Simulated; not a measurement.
# Offsets and T(E) for GeI2/CdI2, part 2 of 4

Wanted: offsets, T(E) and decay with thickness for GeI2/CdI2. The lead is GeI2 1T layers and the layer set into it CdI2 1T layers, on a common net of side 4.25 Å (+0.0 % and -0.7 % against typed lattice constants near PBE's). Layer spacings come from each crystal relaxed along the normal on that net, and the joins take the mean spacing. The first steps treat the bulk crystals alone.

PBE+D3(BJ) DFT, plane waves, PAW files (the session's first sound run).

So far. Step 3 (Band edges, strain -0.007, crystal CdI2 1T layers): The searched edges give 2.29 eV, under the 2.34 eV of the mesh, which misses an edge.

## Step 4: Relaxing along the normal, strain 0, crystal GeI2 1T layers

This step: PBE+D3(BJ) DFT, plane waves, PAW files.

System of this step: GeI2. Symmetry: P-3m1, No. 164, trigonal system. The conventional cell has a = 4.250 Å, b = 4.250 Å, c = 6.840 Å, α = 90.00°, β = 90.00°, γ = 120.00°. Nearest to I lie 3 Ge at 3.04 Å. Nearest to Ge lie 6 I at 3.04 Å. Farther neighbours and most contacts between anions are not listed.

The crystal is held to the common net and relaxed along the normal.

The input, input.yaml:

```yaml
crystal:
  lattice:
    - [4.25, 0.0, 0.0]
    - [-2.125, 3.6806079661, 0.0]
    - [0.0, 0.0, 6.84]
  atoms:
    - { symbol: I, position: [0.3333333333, 0.6666666667, 0.0] }
    - { symbol: Ge, position: [0.0, 0.0, 0.2631578947] }
    - { symbol: I, position: [0.6666666667, 0.3333333333, 0.5263157895] }
kpoints:
  mp_grid: { grid: [6, 6, 4] }
scf:
  occupations: { method: fixed }
  max_iter: 120
hamiltonian:
  xc: pbe
  dispersion: d3bj
output: {}
relax:
  f_tol: 0.01
  max_steps: 40
  cell: { fix: [a, b, angles] }
```

Launch:

```console
> dft run input.yaml --threads 4 --pin off --max-ram 10240MiB --backend cpu --events-out ev --progress --plain --runs-dir out
```

Numbers of over 12 decimals in the logs are rounded to 6 here.

The program printed:

```text
[...]
Crystal: 3 atoms, lattice volume = 106.995 Å³
Basis set: ecut = 420 eV, 2069 PW (Γ), exchange–correlation on 60×60×96 points (8 copies of the dense FFT grid, shifted against one another)
Bands: 29, of which v1, the nominal top of the filled ones, is band 24 counted from 1 (23 counted from 0)
Symmetry: 12 space group operations
[...]
k-points: 24 of 144
[...]
SCF iter   1: F=—  HF=-19322.685163 eV  |F-HF|=—  |Δ(HF+E_count)|=         —  Δρ=9.89e-4  dr2=1.30e-3  ethr=1.77e-3  ⟨swp⟩=5.2  Hψ=2577  notcnv=0  defer=63
[...]
SCF iter   6: F=-19322.684424 eV  HF=-19322.684424 eV  |F-HF|=1.73e-8  |Δ(HF+E_count)|=   2.12e-7  Δρ=5.50e-6  dr2=4.62e-8  ethr=2.08e-10  ⟨swp⟩=4.0  Hψ=3033  notcnv=0
SCF 1 converged in 6 iterations: F = -19322.684424 eV  dr2 = 4.62e-8
[...]
relax step   1: F+E_penalty+E_count = -19322.68442392 eV  Δ(F+E_penalty+E_count) = +0.000e0 eV  max|allowed force component| = 2.793e-1 eV/Å  Δτ_max = 0.0000 Å  P = -1.090 GPa  Ω = 106.995 Å³  fix = [a, b, alpha, beta, gamma]  reactions: a -1.029, b -1.029 GPa  (6 SCF iters, dr2 threshold 1.00e-7 eV, accepted)
Crystal: 3 atoms, lattice volume = 107.752 Å³
Basis set: ecut = 420 eV, 2093 PW (Γ), exchange–correlation on 60×60×96 points (8 copies of the dense FFT grid, shifted against one another)
[...]
SCF iter   6: F=-19322.694273 eV  HF=-19322.694273 eV  |F-HF|=2.70e-7  |Δ(HF+E_count)|=   2.44e-7  Δρ=1.43e-5  dr2=2.56e-7  ethr=6.25e-10  ⟨swp⟩=3.6  Hψ=2710  notcnv=0
SCF 2 converged in 6 iterations: F = -19322.694273 eV  dr2 = 2.56e-7
relax step   2: F+E_penalty+E_count = -19322.69427321 eV  Δ(F+E_penalty+E_count) = -9.849e-3 eV  max|allowed force component| = 1.661e-1 eV/Å  Δτ_max = 0.1023 Å  P = +0.107 GPa  Ω = 107.752 Å³  energy of the carried Pulay correction = -8.190e-5 eV  fix = [a, b, alpha, beta, gamma]  reactions: a -0.045, b -0.045 GPa  (6 SCF iters, dr2 threshold 3.00e-7 eV, accepted)
Crystal: 3 atoms, lattice volume = 106.924 Å³
[...]
SCF iter   6: F=-19322.701020 eV  HF=-19322.701020 eV  |F-HF|=4.39e-8  |Δ(HF+E_count)|=   9.25e-8  Δρ=6.69e-6  dr2=4.46e-8  ethr=6.25e-10  ⟨swp⟩=4.6  Hψ=2282  notcnv=0
SCF 3 converged in 6 iterations: F = -19322.701020 eV  dr2 = 4.46e-8
relax step   3: F+E_penalty+E_count = -19322.70101980 eV  Δ(F+E_penalty+E_count) = -6.747e-3 eV  max|allowed force component| = 5.742e-3 eV/Å  Δτ_max = 0.0455 Å  P = -0.329 GPa  Ω = 106.924 Å³  energy of the carried Pulay correction = +7.749e-6 eV  fix = [a, b, alpha, beta, gamma]  reactions: a -0.424, b -0.424 GPa  (6 SCF iters, dr2 threshold 3.00e-7 eV, accepted)
[...]
relax step   4: F+E_penalty+E_count = -19322.70123806 eV  Δ(F+E_penalty+E_count) = -2.183e-4 eV  max|allowed force component| = 4.896e-3 eV/Å  Δτ_max = 0.0039 Å  P = -0.291 GPa  Ω = 106.587 Å³  energy of the carried Pulay correction = +4.436e-5 eV  fix = [a, b, alpha, beta, gamma]  reactions: a -0.400, b -0.400 GPa  (5 SCF iters, dr2 threshold 4.83e-8 eV, accepted)
[...]
relax step   5: F+E_penalty+E_count = -19322.70130855 eV  Δ(F+E_penalty+E_count) = -7.048e-5 eV  max|allowed force component| = 5.234e-4 eV/Å  Δτ_max = 0.0013 Å  P = -0.253 GPa  Ω = 106.387 Å³  energy of the carried Pulay correction = +6.622e-5 eV  fix = [a, b, alpha, beta, gamma]  reactions: a -0.373, b -0.373 GPa  (5 SCF iters, dr2 threshold 1.33e-8 eV, accepted)
[...]
SCF iter   6: F=-19322.701241 eV  HF=-19322.701241 eV  |F-HF|=3.64e-12  |Δ(HF+E_count)|=  8.00e-11  Δρ=4.67e-8  dr2=4.28e-12  ethr=1.00e-12  ⟨swp⟩=6.5  Hψ=3031  notcnv=0
SCF 6 converged in 6 iterations: F = -19322.701241 eV  dr2 = 4.28e-12
relax step   6: F+E_penalty+E_count = -19322.70124063 eV  Δ(F+E_penalty+E_count) = +6.792e-5 eV  max|allowed force component| = 5.141e-4 eV/Å  Δτ_max = 0.0000 Å  P = -0.253 GPa  Ω = 106.387 Å³  fix = [a, b, alpha, beta, gamma]  reactions: a -0.373, b -0.373 GPa  stress off target by 1.33e-2 GPa on what of the cell is left free  SCF on the basis re-selected at this cell (its energy is not comparable with the rows above)  (6 SCF iters)
[...]
SCF converged after 6 iterations
Free energy (F): -19322.701241 eV
[...]
Internal energy: -19322.701241 eV  (E = F + TS)
E sigma→0 (E₀):  -19322.701241 eV
Fermi energy:    5.778888 eV
[...]
--- Forces (eV/Å), atoms counted from 1 ---
  atom   1  I      0.00000000    -0.00000000    -0.00051408
  atom   2  Ge     0.00000000     0.00000000     0.00000000
  atom   3  I      0.00000000     0.00000000     0.00051408
  max |Σ_I F_I| component: 5.26e-31 eV/Å
--- Stress (GPa, compression-positive) ---
       -0.372842       0.000000      -0.000000
        0.000000      -0.372842      -0.000000
       -0.000000      -0.000000      -0.013312
  P = ⅓ Tr σ = -0.2530 GPa (-2.530 kbar)
--- Relaxed structure (5 steps of the walk, 5 accepted, 1 SCFs on fresh bases) ---
[...]
cell:  # Å, volume = 106.3871 Å³
    - [4.250000, 0, 0]
    - [-2.125000, 3.680608, 0]
    - [0, 0, 6.801121]
  atoms:
    - { symbol: I, position: [0.333333, 0.666667, 0.00753598] }
    - { symbol: Ge, position: [0, 0, 0.263158] }
    - { symbol: I, position: [0.666667, 0.333333, 0.518780] }
```

It took 4.7 s on 4 threads of Arm Neoverse V2, shared host; peak memory 0.43 GiB; 17 s of CPU time.

Relaxation path:

| step | energy less that of the first step (eV) | largest force component (eV/Å) | pressure (GPa) | volume (Å³) |
| --- | --- | --- | --- | --- |
| 1 | 0.0000 | 0.2793 | -1.09 | 107.00 |
| 2 | -0.0098 | 0.1661 | 0.11 | 107.75 |
| 3 | -0.0166 | 0.0057 | -0.33 | 106.92 |
| 4 | -0.0168 | 0.0049 | -0.29 | 106.59 |
| 5 | -0.0169 | 0.0005 | -0.25 | 106.39 |
| 6* | -0.0168 | 0.0005 | -0.25 | 106.39 |

Relaxation steps marked * repeat the geometry before them on a plane-wave basis chosen anew for their cell, so energy and pressure can jump there.

The run keeps the 12 symmetry operations that it works with, so distortions that break them were not tested.

| conventional cell, symmetrised | before | after | change |
| --- | --- | --- | --- |
| a (Å) | 4.250 | 4.250 | +0.0 % |
| b (Å) | 4.250 | 4.250 | +0.0 % |
| c (Å) | 6.840 | 6.801 | -0.6 % |
| volume (Å³/atom) | 35.67 | 35.46 | -0.6 % |

The atoms that moved most (Å, as changes of fractional coordinates times the final cell):

| atom | dx | dy | dz | length |
| --- | --- | --- | --- | --- |
| I3 | 0.000 | 0.000 | -0.051 | 0.051 |
| I1 | 0.000 | 0.000 | 0.051 | 0.051 |

The relaxed structure:

```xyz
3
Lattice="4.2500 0.0000 0.0000 -2.1250 3.6806 0.0000 0.0000 0.0000 6.8011" Properties=species:S:1:pos:R:3 pbc="T T T"
I     0.0000    2.4537    0.0513
Ge    0.0000    0.0000    1.7898
I     2.1250    1.2269    3.5283
```

This step gave:

| Item | Value |
| --- | --- |
| free energy | -19322.7012 eV |
| Fermi energy | 5.779 eV |
| pressure | -0.2530 GPa |

The relaxation ends with a largest force component of 5.1e-4 eV/Å.

## Step 5: The bulk crystal and its band edges, strain 0, crystal GeI2 1T layers

This step: PBE DFT, plane waves, PAW files.

The band edges of the next crystal.

The input, input.yaml:

```yaml
crystal:
  lattice:
    - [4.25, 0.0, 0.0]
    - [-2.125, 3.6806079661, 0.0]
    - [0.0, 0.0, 6.8011206413]
  atoms:
    - { symbol: I, position: [0.3333333333, 0.6666666667, 0.0075359776] }
    - { symbol: Ge, position: [0.0, 0.0, 0.2631578947] }
    - { symbol: I, position: [0.6666666667, 0.3333333333, 0.5187798118] }
kpoints:
  mp_grid: { grid: [8, 8, 4] }
  band_path: { path: [VBM, CBM], npoints: 24 }
scf:
  occupations: { method: fixed }
  max_iter: 120
hamiltonian:
  xc: pbe
output:
  eigenvalues: true
checkpoint:
  write: GeI2.run
  compress: false
  write_wavefunctions: false
```

The program printed:

```text
[...]
Crystal: 3 atoms, lattice volume = 106.387 Å³
Basis set: ecut = 420 eV, 2069 PW (Γ)
Bands: 29, of which v1, the nominal top of the filled ones, is band 24 counted from 1 (23 counted from 0)
Symmetry: 12 space group operations
[...]
k-points: 35 of 256
[...]
SCF iter   1: F=—  HF=-19321.798992 eV  |F-HF|=—  |Δ(HF+E_count)|=         —  Δρ=9.17e-4  dr2=8.86e-4  ethr=1.77e-3  ⟨swp⟩=5.1  Hψ=3772  notcnv=0  defer=94
[...]
SCF iter   6: F=-19321.798244 eV  HF=-19321.798244 eV  |F-HF|=1.54e-8  |Δ(HF+E_count)|=   6.48e-7  Δρ=5.06e-6  dr2=4.04e-8  ethr=2.08e-10  ⟨swp⟩=10.1  Hψ=5360  notcnv=0
SCF 1 converged in 6 iterations: F = -19321.798244 eV  dr2 = 4.04e-8
[...]
SCF converged after 6 iterations
Free energy (F): -19321.798244 eV
[...]
Internal energy: -19321.798244 eV  (E = F + TS)
E sigma→0 (E₀):  -19321.798244 eV
Fermi energy:    5.751562 eV
[...]
--- Band table (eV; the first three rows and the last of 35) ---
  k-point 0: bands = [... 20 lower, 4.5902, 4.6962, 4.6962, 4.8448, 7.9398, 8.4644, 8.4644, 12.3904, ... 1 higher]
  k-point 1: bands = [... 20 lower, 4.5208, 4.7899, 4.7899, 5.4482, 7.8051, 8.3696, 8.3696, 12.4107, ... 1 higher]
  k-point 2: bands = [... 20 lower, 4.4833, 4.8525, 4.8525, 5.7516, 7.6689, 8.2779, 8.2779, 12.1508, ... 1 higher]
  k-point 34: bands = [... 20 lower, 2.6497, 4.6220, 4.6846, 5.5816, 8.7644, 8.8922, 9.3903, 12.4997, ... 1 higher]
```

Run time: 5.6 s. Hardware: 4 threads; peak memory 0.41 GiB; 20 s of CPU time.

This step gave:

```
free energy         : -19321.7982 eV
Fermi energy        : 5.752 eV
gap on the k-mesh   : 1.917 eV
gap on path         : 1.890 eV, by band count; negative where bands overlap
edge places on path : 0, 0.3729 1/A along the path
```

The electronic bands at the labelled points (eV, zero at the Fermi level (highest filled level under fixed occupations); # counts the bands kept):

| point | #4 | #5 | #6 | #7 | #8 | #9 | #10 | #11 |
| --- | --- | --- | --- | --- | --- | --- | --- | --- |
| VBM | -1.75 | -1.03 | -0.82 | 0.03 | 2.31 | 2.83 | 3.16 | 5.94 |
| halfway | -1.43 | -1.19 | -0.85 | 0.00 | 2.17 | 2.62 | 2.80 | 6.47 |
| CBM | -1.27 | -0.90 | -0.90 | 0.00 | 1.92 | 2.53 | 2.53 | 6.40 |

The searched edges give 1.89 eV, under the 1.92 eV of the mesh, which misses an edge.

## Step 6: Transmission through the layer, stack GeI2 12 / CdI2 3, barrier thickness 6.8 Å

This step: PBE DFT, plane waves, PAW files; ballistic transmission by layer matching, the first crystal as both leads.

System of this step: GeI2 (12) / CdI2 (3). The cell holds 15 atoms: 10 I, 4 Ge and 1 Cd. Cell: a = 4.250 Å, b = 4.250 Å, c = 34.025 Å, α = 90.0°, β = 90.0°, γ = 120.0°. Regions: 0: GeI2, 12 atoms (8 I and 4 Ge); 1: CdI2, 3 atoms (2 I and 1 Cd). The structure's axis is c.

The layer is set into the first crystal, whose middle serves as both leads. T(E) is solved over a window about the lead's gap, at the wavevectors (0, 0) and (0, 0.1693).

The input, input.yaml:

```yaml
crystal:
  lattice:
    - [4.25, 0.0, 0.0]
    - [-2.125, 3.6806079661, 0.0]
    - [0.0, 0.0, 34.0247726282]
  atoms:
    - { symbol: I, position: [0.3333333333, 0.6666666667, 0.0] }
    - { symbol: Ge, position: [0.0, 0.0, 0.0510955801] }
    - { symbol: I, position: [0.6666666667, 0.3333333333, 0.1021911603] }
    - { symbol: I, position: [0.3333333333, 0.6666666667, 0.1998873208] }
    - { symbol: Ge, position: [0.0, 0.0, 0.2509829009] }
    - { symbol: I, position: [0.6666666667, 0.3333333333, 0.3020784811] }
    - { symbol: I, position: [0.3333333333, 0.6666666667, 0.3997746416] }
    - { symbol: Ge, position: [0.0, 0.0, 0.4508702217] }
    - { symbol: I, position: [0.6666666667, 0.3333333333, 0.5019658019] }
    - { symbol: I, position: [0.3333333333, 0.6666666667, 0.5996619624] }
    - { symbol: Ge, position: [0.0, 0.0, 0.6507575425] }
    - { symbol: I, position: [0.6666666667, 0.3333333333, 0.7018531227] }
    - { symbol: I, position: [0.3333333333, 0.6666666667, 0.80017652] }
    - { symbol: Cd, position: [0.0, 0.0, 0.8509265613] }
    - { symbol: I, position: [0.6666666667, 0.3333333333, 0.9016766026] }
kpoints:
  mp_grid: { grid: [8, 8, 1] }
scf:
  occupations: { method: fixed }
  max_iter: 120
hamiltonian:
  xc: pbe
output:
  eigenvalues: true
  transmission:
    leads: [[4, 7]]
    kpoints: [[0.0, 0.0], [0.0, 0.1693]]
    e_range: [-1.5, 3.9]
    de: 0.07
  write_potential: true
  write_density: true
  volumetric_format: npy
```

The program printed:

```text
[...]
Crystal: 15 atoms, lattice volume = 532.235 Å³
Basis set: ecut = 420 eV, 10379 PW (Γ)
Bands: 148, of which v1, the nominal top of the filled ones, is band 123 counted from 1 (122 counted from 0)
Symmetry: 12 space group operations
[...]
k-points: 10 of 64
[...]
SCF iter   1: F=—  HF=-100569.181574 eV  |F-HF|=—  |Δ(HF+E_count)|=         —  Δρ=7.43e-4  dr2=1.03e-2  ethr=1.77e-3  ⟨swp⟩=5.0  Hψ=4553  notcnv=0  defer=221
[...]
SCF iter   8: F=-100569.182688 eV  HF=-100569.182688 eV  |F-HF|=4.37e-8  |Δ(HF+E_count)|=   3.45e-7  Δρ=3.03e-6  dr2=5.81e-8  ethr=4.07e-11  ⟨swp⟩=13.7  Hψ=8282  notcnv=0
SCF 1 converged in 8 iterations: F = -100569.182688 eV  dr2 = 5.81e-8
[...]
transmission: 9 of 86 steps passed
transmission: 25 of 86 steps passed
[...]
transmission: 86 of 86 steps passed
SCF converged after 8 iterations
Free energy (F): -100569.182688 eV
[...]
Internal energy: -100569.182688 eV  (E = F + TS)
E sigma→0 (E₀):  -100569.182688 eV
Fermi energy:    5.942053 eV
[...]
--- Band table (eV; the first three rows and the last of 10) ---
  k-point 0: bands = [... 119 lower, 5.3992, 5.5855, 5.6929, 5.9093, 7.8688, 7.9640, 7.9985, 8.1145, ... 21 higher]
  k-point 1: bands = [... 119 lower, 5.7503, 5.8215, 5.8920, 5.9421, 8.2122, 8.3111, 8.3569, 8.5057, ... 21 higher]
  k-point 2: bands = [... 119 lower, 5.3917, 5.5172, 5.7030, 5.8106, 8.3915, 8.5199, 8.6550, 8.8082, ... 21 higher]
  k-point 9: bands = [... 119 lower, 5.3186, 5.4805, 5.6154, 5.7475, 8.4171, 9.0140, 9.1461, 9.2455, ... 21 higher]
--- Transmission ---
  basis      : 139 plane waves across, 43 finite elements along
  points     : 2, as listed
  energies   : 78 from -1.500000 to 3.890000 eV about the Fermi level, 0.070000 eV apart; the leads are filled to 0.963368 eV, and channels, transmission and decay are at 0.950000 eV
  crystal 0  : I2Ge1, at the sites [4, 7], period 6.8011 Å, over 27.20 Å; its Hamiltonian steps by up to 4.0 meV
    offset         : up to 0.0000 Å between an atom of the period and one for which it stands
    channels       : 0.000000e0 a spin
    conductance    : none, the energies end too early or step too widely for 300 K: set another output.transmission.e_range or a lower de, or, where they end at an eighth of basis.ecutwfc, a higher one
    slowest decay  : 0.3121 /Å at (0.0000, 0.0000)
  junction   : crystal 0 to crystal 0, 11.94 to 39.16 Å
    transmission   : 0.000000e0 a spin
[...]
```

The job ended after 24 s (4 threads; peak memory 1.9 GiB).

Numbers from this step:

* free energy: -100569.1827 eV
* Fermi energy: 5.942 eV
* gap on the k-mesh: 1.927 eV
* potential step in the lower lead: 4 meV
* slowest decay in the lead, at its filling level: 0.3121 Å⁻¹

One spin. The transmission, mean over the listed wavevectors by energy, zero at the highest filled level on the SCF mesh:

| energy (eV) | transmission, mean over the listed wavevectors |
| --- | --- |
| -1.50 | 0.667 |
| -1.22 | 0.221 |
| -1.01 | 0.588 |
| -0.87 | 0.945 |
| -0.73 | 0.494 |
| -0.45 | 0.371 |
| -0.24 | 0.244 |
| -0.03 | 0.0514 |
| 0.04 | 0 |
| 0.32 | 0 |
| 0.53 | 0 |
| 0.81 | 0 |
| 1.09 | 0 |
| 1.30 | 0 |
| 1.58 | 0 |
| 1.86 | 0 |
| 1.93 | 0.500 |
| 2.07 | 0.292 |
| 2.35 | 0.225 |
| 2.42 | 0.246 |
| 2.63 | 0.155 |
| 2.84 | 5.9e-6 |
| 3.12 | 0.0148 |
| 3.40 | 0 |
| 3.61 | 0 |
| 3.89 | 0 |

Lower lead, k parallel (0, 0); values up to 1.5 1/Å, a degenerate pair printed once or twice; energies at which all values exceed this have no row. Table of Im kz of the slowest decaying states by energy, zero at the highest filled level on the SCF mesh:

| energy (eV) | decay 1 (Å⁻¹) | decay 2 (Å⁻¹) | decay 3 (Å⁻¹) | decay 4 (Å⁻¹) |
| --- | --- | --- | --- | --- |
| -1.5000 | 0.559 | 0.989 | 1.17 | - |
| -1.2200 | 1.03 | 1.13 | - | - |
| -1.0100 | 0.0398 | 1.04 | 1.11 | - |
| -0.7300 | 0.310 | 1.05 | 1.08 | - |
| -0.5200 | 0.421 | 1.05 | 1.05 | - |
| -0.2400 | 0.492 | 1.02 | 1.05 | - |
| -0.0300 | 0.520 | 0.990 | 1.04 | - |
| 0.2500 | 0.189 | 0.539 | 0.956 | 1.04 |
| 0.5300 | 0.263 | 0.543 | 0.922 | 1.03 |
| 0.7400 | 0.295 | 0.540 | 0.898 | 1.02 |
| 1.0200 | 0.315 | 0.527 | 0.868 | 1.00 |
| 1.2300 | 0.313 | 0.511 | 0.846 | 0.994 |
| 1.5100 | 0.282 | 0.481 | 0.820 | 0.979 |
| 1.7200 | 0.223 | 0.451 | 0.802 | 0.966 |
| 2.0000 | 0.394 | 0.781 | 0.948 | - |
| 2.2800 | 0.153 | 0.301 | 0.762 | 0.929 |
| 2.4900 | 0.144 | 0.259 | 0.750 | 0.914 |
| 2.7700 | 0.139 | 0.322 | 0.734 | 0.892 |
| 2.9800 | 0.284 | 0.346 | 0.722 | 0.875 |
| 3.2600 | 0.361 | 0.365 | 0.706 | 0.852 |
| 3.4700 | 0.371 | 0.395 | 0.693 | 0.833 |
| 3.7500 | 0.373 | 0.425 | 0.674 | 0.806 |

Lower lead, k parallel (0, 0.1693); values up to 1.5 1/Å, a degenerate pair printed once or twice; energies at which all values exceed this have no row. Im kz of the slowest decaying states against energy, zero at the highest filled level on the SCF mesh:

| energy (eV) | decay 1 (Å⁻¹) | decay 2 (Å⁻¹) | decay 3 (Å⁻¹) | decay 4 (Å⁻¹) |
| --- | --- | --- | --- | --- |
| -1.5000 | 0.176 | 0.230 | 1.03 | 1.36 |
| -1.2200 | 0.199 | 0.282 | 1.01 | 1.33 |
| -1.0100 | 0.290 | 0.990 | 1.31 | 1.34 |
| -0.7300 | 0.0667 | 0.151 | 0.272 | 0.968 |
| -0.5200 | 0.139 | 0.230 | 0.298 | 0.952 |
| -0.2400 | 0.180 | 0.387 | 0.930 | 1.23 |
| -0.0300 | 0.222 | 0.427 | 0.913 | 1.20 |
| 0.2500 | 0.197 | 0.275 | 0.461 | 0.890 |
| 0.5300 | 0.268 | 0.303 | 0.481 | 0.867 |
| 0.7400 | 0.298 | 0.315 | 0.488 | 0.849 |
| 1.0200 | 0.322 | 0.323 | 0.489 | 0.824 |
| 1.2300 | 0.320 | 0.333 | 0.485 | 0.806 |
| 1.5100 | 0.303 | 0.341 | 0.470 | 0.780 |
| 1.7200 | 0.268 | 0.353 | 0.453 | 0.760 |
| 2.0000 | 0.204 | 0.354 | 0.420 | 0.733 |
| 2.2800 | 0.0135 | 0.338 | 0.371 | 0.707 |
| 2.4900 | 0.314 | 0.314 | 0.686 | 0.892 |
| 2.7700 | 0.0412 | 0.159 | 0.251 | 0.660 |
| 2.9800 | 0.109 | 0.194 | 0.639 | 0.827 |
| 3.2600 | 0.242 | 0.315 | 0.612 | 0.790 |
| 3.4700 | 0.127 | 0.315 | 0.358 | 0.590 |
| 3.7500 | 0.240 | 0.370 | 0.390 | 0.560 |

At the listed wavevectors the lead's channels close after -0.03 eV and open again at +1.93 eV (grid energies). At +2.13 eV, 0.2 eV over the upper of these grid energies, the mean transmission is 0.17, and at -0.23 eV it is 0.24. In the worse lead the potential repeats within 4 meV, which the program lets pass.

[end of part 2 of 4]

[Logs are printed without paths, hosts, clocks, repeated set-up lines and the standing remarks that a program may print on its own settings, such as how far it seeks lower states.]

[Hosts, paths, dates, database ids (printed as entryN), source tags and the programs' standing remarks are cut or masked in the printed files.]
